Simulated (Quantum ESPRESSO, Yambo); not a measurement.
**A GW run on Bi (buckled honeycomb monolayer) in Yambo, with inputs changed**

A base run on Bi (buckled honeycomb monolayer), then changed inputs.

Main program and level: Yambo 5.3.0; PBE and many-body steps on it, plane waves.

## (1) The starting structure

The cell holds 2 atoms: 2 Bi. Cell: a = 4.360 Å, b = 4.360 Å, c = 14.000 Å, α = 90.0°, β = 90.0°, γ = 120.0°. Vacuum lies along c.

As a file:

```xyz
2
Lattice="4.3597 0.0000 0.0000 -2.1798 3.7756 0.0000 0.0000 0.0000 14.0000" Properties=species:S:1:pos:R:3
Bi    0.0000    2.5171    6.1400
Bi    2.1798    1.2585    7.8600
```

The structure was relaxed with PBE. The runs that relaxed it are not among those shown. Spin-orbit coupling is left out unless a step names it.

## (2) Base

This step: Yambo 5.3.0; G0W0 on PBE, plane waves, norm-conserving pseudopotentials.

Now the one-shot GW correction: screening in the RPA, then the self-energy of the levels asked for.

File gw2.in:

```
HF_and_locXC
gw0
dyson
ppa
em1d
rim_cut
rim_w
RandQpts= 3000000
RandGvec= 100 RL
CUTGeo= "slab z"
RandGvecW= 9 RL
EXXRLvcs= 76 Ry
VXCRLvcs= 304 Ry
Chimod= "HARTREE"
% BndsRnXp
 1 | 230 |
%
NGsBlkXp= 10.5 Ry
% LongDrXp
 1 | 1 | 0 |
%
% GbndRnge
 1 | 230 |
%
DysSolver= "n"
ExtendOut
PPAPntXp= 27.21138 eV
% QPkrange
 1 | 1 | 22 | 25 |
%
```

Run with:

```console
OMP_NUM_THREADS=1 mpirun -n 8 yambo -F gw2.in -J gw2 -C gw2 > gw2.log
```

The log of the run:

```text
 Yambo, version 5.3.0

 [02] CORE Variables Setup
 =========================

  [... cell, symmetries and grids as in the set-up ...]

  [02.05] Energies & Occupations
  ==============================

  [X] === General ===
  [X] Electronic Temperature                        :  0.000000  0.000000 [eV K]
  [X] Bosonic    Temperature                        :  0.000000  0.000000 [eV K]
  [X] Finite Temperature mode                       : no
  [X] El. density                                   :  0.19961E+24 [cm-3]
  [X] Fermi Level                                   :  0.550014 [eV]

  [X] === Gaps and Widths ===
  [X] Conduction Band Min                           :  0.570326 [eV]
  [X] Valence Band Max                              :  0.000000 [eV]
  [X] Filled Bands                                  :  23
  [X] Empty Bands                                   :    24   469
  [X] Direct Gap                                    :  0.570326 [eV]
  [X] Direct Gap localized at k                     :  1
  [X] Indirect Gap                                  :  0.570326 [eV]
  [X] Indirect Gap between kpts                     :  1  1
  [X] Last valence band width                       :  1.915096 [eV]
  [X] 1st conduction band width                     :  1.328704 [eV]

 [03] Transferred momenta grid and indexing
 ==========================================

 IBZ Q-points                                      :   7
 BZ  Q-points                                      :   36

 K/Q-points units:
 rlu = crystal or reduced units; cc = cartesian coordinates; iku = interal k-units

 Q [1]          [rlu]:  0.000000  0.000000  0.000000
 Q [2]          [rlu]:  0.35588E-16  0.16667       0.0000
 Q [3]          [rlu]:  0.71175E-16  0.33333       0.0000
 Q [4]          [rlu]: -0.10676E-15 -0.50000       0.0000
 Q [5]          [rlu]:  0.166667  0.166667  0.000000
 Q [6]          [rlu]:  0.166667  0.333333  0.000000
 Q [7]          [rlu]:  0.333333  0.333333  0.000000

 [04] Coloumb potential Random Integration (RIM)
 ===============================================

 Performing RIM of v_slab

  [04.01] RIM initialization
  ==========================

  * Diagonal components only detected *

  8 x (sBL volume)        :  0.035446 [a.u.]
  sBZ random points       :  3000000
  Points outside the sBZ  :  24000829
  RL volume               :  0.159505 [a.u.]
  Integrated volume       :  0.159499 [a.u.]

  [04.02] RIM integrals
  =====================

  Gamma point sphere radius             :  0.034463 [a.u.]
  Points outside the sphere             :  2398884
  [Int_sBZ(q=0) 1/q^2]*(Vol_sBZ)^(-1/3) =:  7.337852
                                 should be <:  7.795600

  Summary of Coulomb integrals for non-metallic bands |Q|[au] RIM/Bare

  Q [1] 0.100000E-4 0.941281 * Q [2] 0.146772 0.935378
  Q [5] 0.254217 1.003226 * Q [3] 0.293544 1.009717
  Q [6] 0.388323 1.013099 * Q [4] 0.440317 1.011950
  Q [7] 0.508434 1.010324
  Non-periodic chartesian directions : none
  Optical renormalization            :  26.45617 [au]
  Polarizability dimension           : length

 [05] Coloumb potential CutOffslab
 =================================

 Cut directionsZ
 Slab Cutoff:Z
 Symmetry test passed : yes

 [WARNING] [Xp] User bands 1-230 break level degeneracy

 [06] Dipoles
 ============

  [06.01] Setup: observables and procedures
  =========================================

 [07] Dynamic Dielectric Matrix (PPA)
 ====================================

 [SLK-Inversion]  Pools        :  2
 [SLK-Inversion]  BLACS grid   :  2  2

 [WR./gw2//ndb.pp]---------------------------------------------------------------
  Brillouin Zone Q/K grids (IBZ/BZ)                :    7   36    7   36
  RL vectors                                       :  20549 [WF]
  Coulomb cutoff potential                         : slab z
  Electronic Temperature                           :  0.000000 [K]
  Bosonic    Temperature                           :  0.000000 [K]
[...]
X matrix size                                    :   825
  X band range                                     :    1  230
  X e/h energy range                               : -1.000000 -1.000000 [eV]
  X Time ordering                                  : R
  X Hxc Kernel                                     : HARTREE
  X Drude frequency                                :  0.000000  0.000000
  X poles                                          :  100.0000 [o/o]
  RL vectors in the sum                            :  20549
  [r,Vnl] included                                 : yes
  Field direction                                  :  0.707107E-5  0.707107E-5   0.00000
  BZ energy Double Grid                            : no
  BZ energy DbGd points                            : 0
  BZ Q point size factor                           : -1.000000
  X Optical Averaged directions                    : none

 [08] Local Exchange-Correlation + Non-Local Fock
 ================================================

 [VXC] Plane waves :  139179
 [EXS] Plane waves :  17425

 QP @ state[ 1 ] K range:  1  1
 QP @ state[ 1 ] b range:  22  25

 [xc] Functional : Perdew, Burke & Ernzerhof(X)+Perdew, Burke & Ernzerhof(C)
 [xc] LIBXC used to calculate xc functional
  PP Number of Atomic Species                      :  1
  NLCC RL compoments                               :  139179
  PP Number of Atomic Species                      :  1
  NLCC RL compoments                               :  139179

 [xc] E_xc :  -33.94527 [Ha]
      E_xc :  -67.89053 [Ry]

  Local XC kind (lXC) : Perdew, Burke & Ernzerhof(X)+Perdew, Burke & Ernzerhof(C)
  Non-Local XC kind (nlXC) : Hartree-Fock

  Corrections @ K [1] :  [eV]
 <22|nlXC|22> = -13.08213 -0.33039E-17 <22|lXC|22> = -12.21470  0.37763E-15
 <23|nlXC|23> = -13.08214  0.64680E-17 <23|lXC|23> = -12.21470 -0.28655E-32
 <24|nlXC|24> = -7.377898  0.79455E-18 <24|lXC|24> = -9.939992 -0.37763E-15
 <25|nlXC|25> = -8.009354 -0.15915E-17 <25|lXC|25> = -11.57875 -0.75527E-15

 [09] Dyson equation: Newton solver
 ==================================

  [09.01] RIM-W interpolation
  ===========================

  [WARNING] RIM-W works only for 2D semiconductors with slab cutoff
  Found compatible q grid: 2D
  q_min[ 1 ]:  0.16667      0.32902E-11   0.0000     [rlu]
   0.166667  0.083333  0.000000 [iku]
  q_min[ 2 ]:  0.99978E-12  0.16667       0.0000     [rlu]
  -0.12243E-10  0.16667       0.0000     [iku]
  G-vectors :  13
  G-vectors loaded:  139
  Number of interpolated frequencies:  2

  Evaluating coefficients q = 0
  Evaluating coefficients q = 0

  [09.02] RIM-W integrals
  =======================

  8 x (sBL volume)        :  0.035446 [a.u.]
  sBZ random points       :  3000000
  Points outside the sBZ  :  24000829
  RL volume               :  0.159505 [a.u.]
  Integrated volume       :  0.159499 [a.u.]

  [09.03] RIM integrals
  =====================

  Comparison between head Wc = W - v averages: < Wc > [au] RIM-W/RIM

   < -Wc [Q = 1] > 0.464933E-1 0.229219E-3 * < -Wc [Q = 2] > 0.005806 0.005669
   < -Wc [Q = 3] > 0.001172 0.001151 * < -Wc [Q = 4] > 0.401740E-3 0.397411E-3
   < -Wc [Q = 5] > 0.001692 0.001660 * < -Wc [Q = 6] > 0.573573E-3 0.567981E-3
   < -Wc [Q = 7] > 0.269605E-3 0.267796E-3

  Comparison between head Wc = W - v averages: < Wc > [au] RIM-W/RIM

   < -Wc [G = 1,G`=0] > 0.464933E-1 0.229219E-3 * < -Wc [G = 2,G`=0] >-0.001425 0.000000
   < -Wc [G = 3,G`=0] >-0.001425 0.000000 * < -Wc [G = 4,G`=0] > 0.594206E-5  0.00000
   < -Wc [G = 5,G`=0] > 0.595560E-5  0.00000 * < -Wc [G = 6,G`=0] > 0.740698E-4  0.00000
   < -Wc [G = 7,G`=0] > 0.740565E-4  0.00000 * < -Wc [G = 8,G`=0] >-0.583096E-5  0.00000
   < -Wc [G = 9,G`=0] >-0.592217E-5  0.00000 * < -Wc [G = 10,G`=0] >-0.590350E-5  0.00000
   < -Wc [G = 11,G`=0] >-0.600176E-5  0.00000 * < -Wc [G = 12,G`=0] >-0.605520E-5  0.00000
   < -Wc [G = 13,G`=0] >-0.606664E-5  0.00000

 [10] G0W0 (W PPA)
 =================

 [  GW  ] Bands range     :    1  230
 [GW/PPA] G damping       :  0.100000 [eV]

 QP @ state[ 1 ] K range:  1  1
 QP @ state[ 1 ] b range:  22  25

  Sc/G bands                                       :    1  230
  Sc/G damping                                     :  0.100000 ev
  Sc bands terminator                              : no
  Sx RL components                                 :  17425

  QP @ state[ 1 ] K range                          :  1  1
  QP @ state[ 1 ] b range                          :  22  25
  GF energies kind                                 : Perdew, Burke & Ernzerhof(X)+Perdew, Burke & Ernzerhof(C)
  GF WF`s kind                                     : Perdew, Burke & Ernzerhof(X)+Perdew, Burke & Ernzerhof(C)
  Xs energies kind                                 : Perdew, Burke & Ernzerhof(X)+Perdew, Burke & Ernzerhof(C)
  Xs WF`s kind                                     : Perdew, Burke & Ernzerhof(X)+Perdew, Burke & Ernzerhof(C)

 [14] Game Over & Game summary
```

It took 8.7 min on 8 MPI ranks of Arm Neoverse V1, shared host; peak memory 7.4 GiB; 69 min of CPU time.

Numbers from this step:

| Property | Result |
| --- | --- |
| G0W0 gap on the points computed | 1.053 eV |
| starting gap on the mesh | 0.5703 eV |
| k of the valence top | 0, 0, 0 |
| k of the conduction bottom | 0, 0, 0 |
| least direct G0W0 gap on the computed points | 1.053 eV |
| Z at the valence top | 0.6455 |
| Z at the conduction bottom | 0.6405 |

The gap on the mesh goes from 0.57 eV to 1.05 eV, a correction of +0.48 eV.

## (3) Damping of G

gw7.in, as its differences from gw2.in of step 2:

```diff
@@ -30 +30,2 @@
 %
+GDamping= 0.01 eV
```

Run with:

```console
OMP_NUM_THREADS=1 mpirun -n 8 yambo -F gw7.in -J gw7,gw2_W -C gw7 > gw7.log
```

The log of the run:

```text
 Yambo, version 5.3.0

 [02] CORE Variables Setup
 =========================

  [... cell, symmetries and grids as in the set-up ...]

  [02.05] Energies & Occupations
  ==============================

  [X] === General ===
  [X] Electronic Temperature                        :  0.000000  0.000000 [eV K]
  [X] Bosonic    Temperature                        :  0.000000  0.000000 [eV K]
  [X] Finite Temperature mode                       : no
  [X] El. density                                   :  0.19961E+24 [cm-3]
  [X] Fermi Level                                   :  0.550014 [eV]

  [X] === Gaps and Widths ===
  [X] Conduction Band Min                           :  0.570326 [eV]
  [X] Valence Band Max                              :  0.000000 [eV]
  [X] Filled Bands                                  :  23
  [X] Empty Bands                                   :    24   469
  [X] Direct Gap                                    :  0.570326 [eV]
  [X] Direct Gap localized at k                     :  1
  [X] Indirect Gap                                  :  0.570326 [eV]
  [X] Indirect Gap between kpts                     :  1  1
  [X] Last valence band width                       :  1.915096 [eV]
  [X] 1st conduction band width                     :  1.328704 [eV]

 [03] Transferred momenta grid and indexing
 ==========================================

 IBZ Q-points                                      :   7
 BZ  Q-points                                      :   36

 K/Q-points units:
 rlu = crystal or reduced units; cc = cartesian coordinates; iku = interal k-units

 Q [1]          [rlu]:  0.000000  0.000000  0.000000
 Q [2]          [rlu]:  0.35588E-16  0.16667       0.0000
 Q [3]          [rlu]:  0.71175E-16  0.33333       0.0000
 Q [4]          [rlu]: -0.10676E-15 -0.50000       0.0000
 Q [5]          [rlu]:  0.166667  0.166667  0.000000
 Q [6]          [rlu]:  0.166667  0.333333  0.000000
 Q [7]          [rlu]:  0.333333  0.333333  0.000000

 [04] Coloumb potential Random Integration (RIM)
 ===============================================

 Summary of Coulomb integrals for non-metallic bands |Q|[au] RIM/Bare

 Q [1] 0.100000E-4 0.941281 * Q [2] 0.146772 0.935378
 Q [5] 0.254217 1.003226 * Q [3] 0.293544 1.009717
 Q [6] 0.388323 1.013099 * Q [4] 0.440317 1.011950
 Q [7] 0.508434 1.010324
 Non-periodic chartesian directions : none
 Optical renormalization            :  26.45617 [au]
 Polarizability dimension           : length

 [05] Coloumb potential CutOff slab z
 ====================================

 [WARNING] [Xp] User bands 1-230 break level degeneracy

 [06] Dipoles
 ============

  [06.01] Setup: observables and procedures
  =========================================

 [07] Dynamic Dielectric Matrix (PPA)
 ====================================

  Sc/G bands                                       :    1  230
  Sc/G damping                                     :  0.010000 ev
  Sc bands terminator                              : no
  Sx RL components                                 :  17425

  QP @ state[ 1 ] K range                          :  1  1
  QP @ state[ 1 ] b range                          :  22  25
  GF energies kind                                 : Perdew, Burke & Ernzerhof(X)+Perdew, Burke & Ernzerhof(C)
  GF WF`s kind                                     : Perdew, Burke & Ernzerhof(X)+Perdew, Burke & Ernzerhof(C)
  Xs energies kind                                 : Perdew, Burke & Ernzerhof(X)+Perdew, Burke & Ernzerhof(C)
  Xs WF`s kind                                     : Perdew, Burke & Ernzerhof(X)+Perdew, Burke & Ernzerhof(C)

 [14] Game Over & Game summary
```

Wall time 1.9 min (8 MPI ranks); peak memory 7.2 GiB; 15 min of CPU time.

Numbers from this step:

```
G0W0 gap on the points computed              : 1.051 eV
starting gap on the mesh                     : 0.5703 eV
k of the valence top                         : 0, 0, 0
k of the conduction bottom                   : 0, 0, 0
least direct G0W0 gap on the computed points : 1.051 eV
Z at the valence top                         : 0.6448
Z at the conduction bottom                   : 0.6396
```

Against G0W0 in Yambo (6×6×1 mesh, 230 bands, screening to 142.9 eV, Godby-Needs plasmon pole), the gap moves by −0.002 eV.

## (4) One G vector of screening

gw8.in, as its differences from gw7.in of step 3:

```diff
@@ -17,3 +17,3 @@
 %
-NGsBlkXp= 10.5 Ry
+NGsBlkXp= 1 RL
 % LongDrXp
@@ -30,2 +30 @@
 %
-GDamping= 0.01 eV
```

Run with:

```console
OMP_NUM_THREADS=1 mpirun -n 8 yambo -F gw8.in -J gw8 -C gw8 > gw8.log
```

The log of the run:

```text
 Yambo, version 5.3.0

 [02] CORE Variables Setup
 =========================

  [... cell, symmetries and grids as in the set-up ...]

  [02.05] Energies & Occupations
  ==============================

  [X] === General ===
  [X] Electronic Temperature                        :  0.000000  0.000000 [eV K]
  [X] Bosonic    Temperature                        :  0.000000  0.000000 [eV K]
  [X] Finite Temperature mode                       : no
  [X] El. density                                   :  0.19961E+24 [cm-3]
  [X] Fermi Level                                   :  0.550014 [eV]

  [X] === Gaps and Widths ===
  [X] Conduction Band Min                           :  0.570326 [eV]
  [X] Valence Band Max                              :  0.000000 [eV]
  [X] Filled Bands                                  :  23
  [X] Empty Bands                                   :    24   469
  [X] Direct Gap                                    :  0.570326 [eV]
  [X] Direct Gap localized at k                     :  1
  [X] Indirect Gap                                  :  0.570326 [eV]
  [X] Indirect Gap between kpts                     :  1  1
  [X] Last valence band width                       :  1.915096 [eV]
  [X] 1st conduction band width                     :  1.328704 [eV]

 [03] Transferred momenta grid and indexing
 ==========================================

 IBZ Q-points                                      :   7
 BZ  Q-points                                      :   36

 K/Q-points units:
 rlu = crystal or reduced units; cc = cartesian coordinates; iku = interal k-units

 Q [1]          [rlu]:  0.000000  0.000000  0.000000
 Q [2]          [rlu]:  0.35588E-16  0.16667       0.0000
 Q [3]          [rlu]:  0.71175E-16  0.33333       0.0000
[...]
Global Gauge                                     : length
  X matrix size                                    :  1
  X band range                                     :    1  230
  X e/h energy range                               : -1.000000 -1.000000 [eV]
  X Time ordering                                  : R
  X Hxc Kernel                                     : HARTREE
  X Drude frequency                                :  0.000000  0.000000
  X poles                                          :  100.0000 [o/o]
  RL vectors in the sum                            :  20549
  [r,Vnl] included                                 : yes
  Field direction                                  :  0.707107E-5  0.707107E-5   0.00000
  BZ energy Double Grid                            : no
  BZ energy DbGd points                            : 0
  BZ Q point size factor                           : -1.000000
  X Optical Averaged directions                    : none

 [08] Local Exchange-Correlation + Non-Local Fock
 ================================================

 [VXC] Plane waves :  139179
 [EXS] Plane waves :  17425

 QP @ state[ 1 ] K range:  1  1
 QP @ state[ 1 ] b range:  22  25

 [xc] Functional : Perdew, Burke & Ernzerhof(X)+Perdew, Burke & Ernzerhof(C)
 [xc] LIBXC used to calculate xc functional
  PP Number of Atomic Species                      :  1
  NLCC RL compoments                               :  139179
  PP Number of Atomic Species                      :  1
  NLCC RL compoments                               :  139179

 [xc] E_xc :  -33.94527 [Ha]
      E_xc :  -67.89053 [Ry]

  Local XC kind (lXC) : Perdew, Burke & Ernzerhof(X)+Perdew, Burke & Ernzerhof(C)
  Non-Local XC kind (nlXC) : Hartree-Fock

  Corrections @ K [1] :  [eV]
 <22|nlXC|22> = -13.08213 -0.33039E-17 <22|lXC|22> = -12.21470 -0.18882E-15
 <23|nlXC|23> = -13.08214  0.64680E-17 <23|lXC|23> = -12.21470 -0.94408E-16
 <24|nlXC|24> = -7.377898  0.79454E-18 <24|lXC|24> = -9.939992  0.37763E-15
 <25|nlXC|25> = -8.009354 -0.15915E-17 <25|lXC|25> = -11.57875 -0.56645E-15

[ERROR] STOP signal received while in[09.01] RIM-W interpolation
[ERROR] G_max 139 for RIM-W is higher than G_max 1 of vX
```

It took 2 min on 8 MPI ranks; peak memory 7.2 GiB.

The run stopped with an error after 2 min.

The program's words: [ERROR] STOP signal received while in[09.01] RIM-W interpolation [ERROR] G_max 139 for RIM-W is higher than G_max 1 of vX

The fault put into this input: one G vector of screening.

(Part 1 of 2 ends here.)

[Paths, hosts, dates, memory and timing lines, banners, echoed tables and standing remarks are left out of the program output.]

[Logs are printed without paths, hosts, clocks, repeated set-up lines and the standing remarks that a program may print on its own settings, such as how far it seeks lower states.]

[Runs of the session that timed out or met a known fault of the program may be left out.]

[Hosts, paths, dates, database ids (printed as entryN), source tags and the programs' standing remarks are cut or masked in the printed files.]

[This study's Quantum ESPRESSO runs used version 7.5.]
